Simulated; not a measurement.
## Simulated STM of Pd(110)-(1x2)-Cl, hollow site: cost of one run

Plane-wave DFT, PBE-D3(BJ), built-in PAW; Tersoff-Hamann images. The cell holds 11 atoms.

input.yaml

```yaml
crystal:
  lattice:
    - [7.78, 0.0, 0.0]
    - [0.0, 2.7506453788, 0.0]
    - [0.0, 0.0, 23.106176284]
  atoms:
    - { symbol: Pd, position: [0.0, 0.0, 0.3678670108] }
    - { symbol: Pd, position: [0.5, 0.0, 0.3678670108] }
    - { symbol: Pd, position: [0.25, 0.5, 0.4273888751] }
[... 2 atom lines left out ...]
    - { symbol: Pd, position: [0.5066627579, 0.0, 0.4875197008] }
    - { symbol: Pd, position: [0.25, 0.5, 0.5437145513] }
    - { symbol: Pd, position: [0.75, 0.5, 0.5527409418] }
    - { symbol: Pd, position: [-0.0008807562, 0.0, 0.6083333407] }
    - { symbol: Pd, position: [0.5008807562, 0.0, 0.6083333407] }
    - { symbol: Cl, position: [0.25, 0.5, 0.6593099486] }
kpoints:
  mp_grid: { grid: [5, 15, 1] }
hamiltonian:
  xc: pbe
  dispersion: d3bj
scf:
  occupations: { method: fermi_dirac, width: 0.05 }
  convergence: { dr2_threshold: 1.0e-09 }
  n_extra_bands: 23
efield:
  axis: 3
  dipole_correction: true
  ramp_position: 0.97
  ramp_width: 0.06
output:
  band_densities: [{ e_range: [-0.7, 0] }, { e_range: [0, 0.7] }]
  write_potential: true
  write_density: true
  volumetric_format: npy
basis:
  ecutwfc: "33.1 Ry"
```

The run is started by

```bash
> dft run input.yaml --threads 4 --pin off --max-ram 6144MiB --backend cpu --events-out ev --progress --plain --runs-dir out
```

For reference, a run of the same kind (11 atoms, 60 k-points, 117 bands and 9,687 plane waves; 15 SCF cycles) took 97 s and 3.8 GiB on the same hardware.

What time and memory should one allow on 4 threads of Intel Xeon Platinum 8488C (Sapphire Rapids), shared host?

A cutoff of 450 eV is a sphere of radius 10.9 Å⁻¹, so a cell of 494 Å³ holds about V·G³/6π² = 10,730 plane waves. At two electrons a band, the 187 electrons need 94 bands, and 23 more are carried. Symmetry cuts the 5×15×1 mesh from 75 to 24 points. The run has 24 k-points, 117 bands and 10,797 plane waves. Taking the work of a cycle as k-points × spins × bands × plane waves, that is 0.45 times the reference, or 43 s at the reference's 15 cycles. The run needed as many. One copy of the wavefunctions takes 0.45 GiB at 16 bytes a coefficient, against 1 GiB in the reference; grids, projectors and work arrays come on top. Measured: about 43 s, with a peak of 2.5 GiB. The estimate holds within 25 %.

[Logs are printed without paths, hosts, clocks, repeated set-up lines and the standing remarks that a program may print on its own settings, such as how far it seeks lower states.]

[Hosts, paths, dates, database ids (printed as entryN), source tags and the programs' standing remarks are cut or masked in the printed files.]
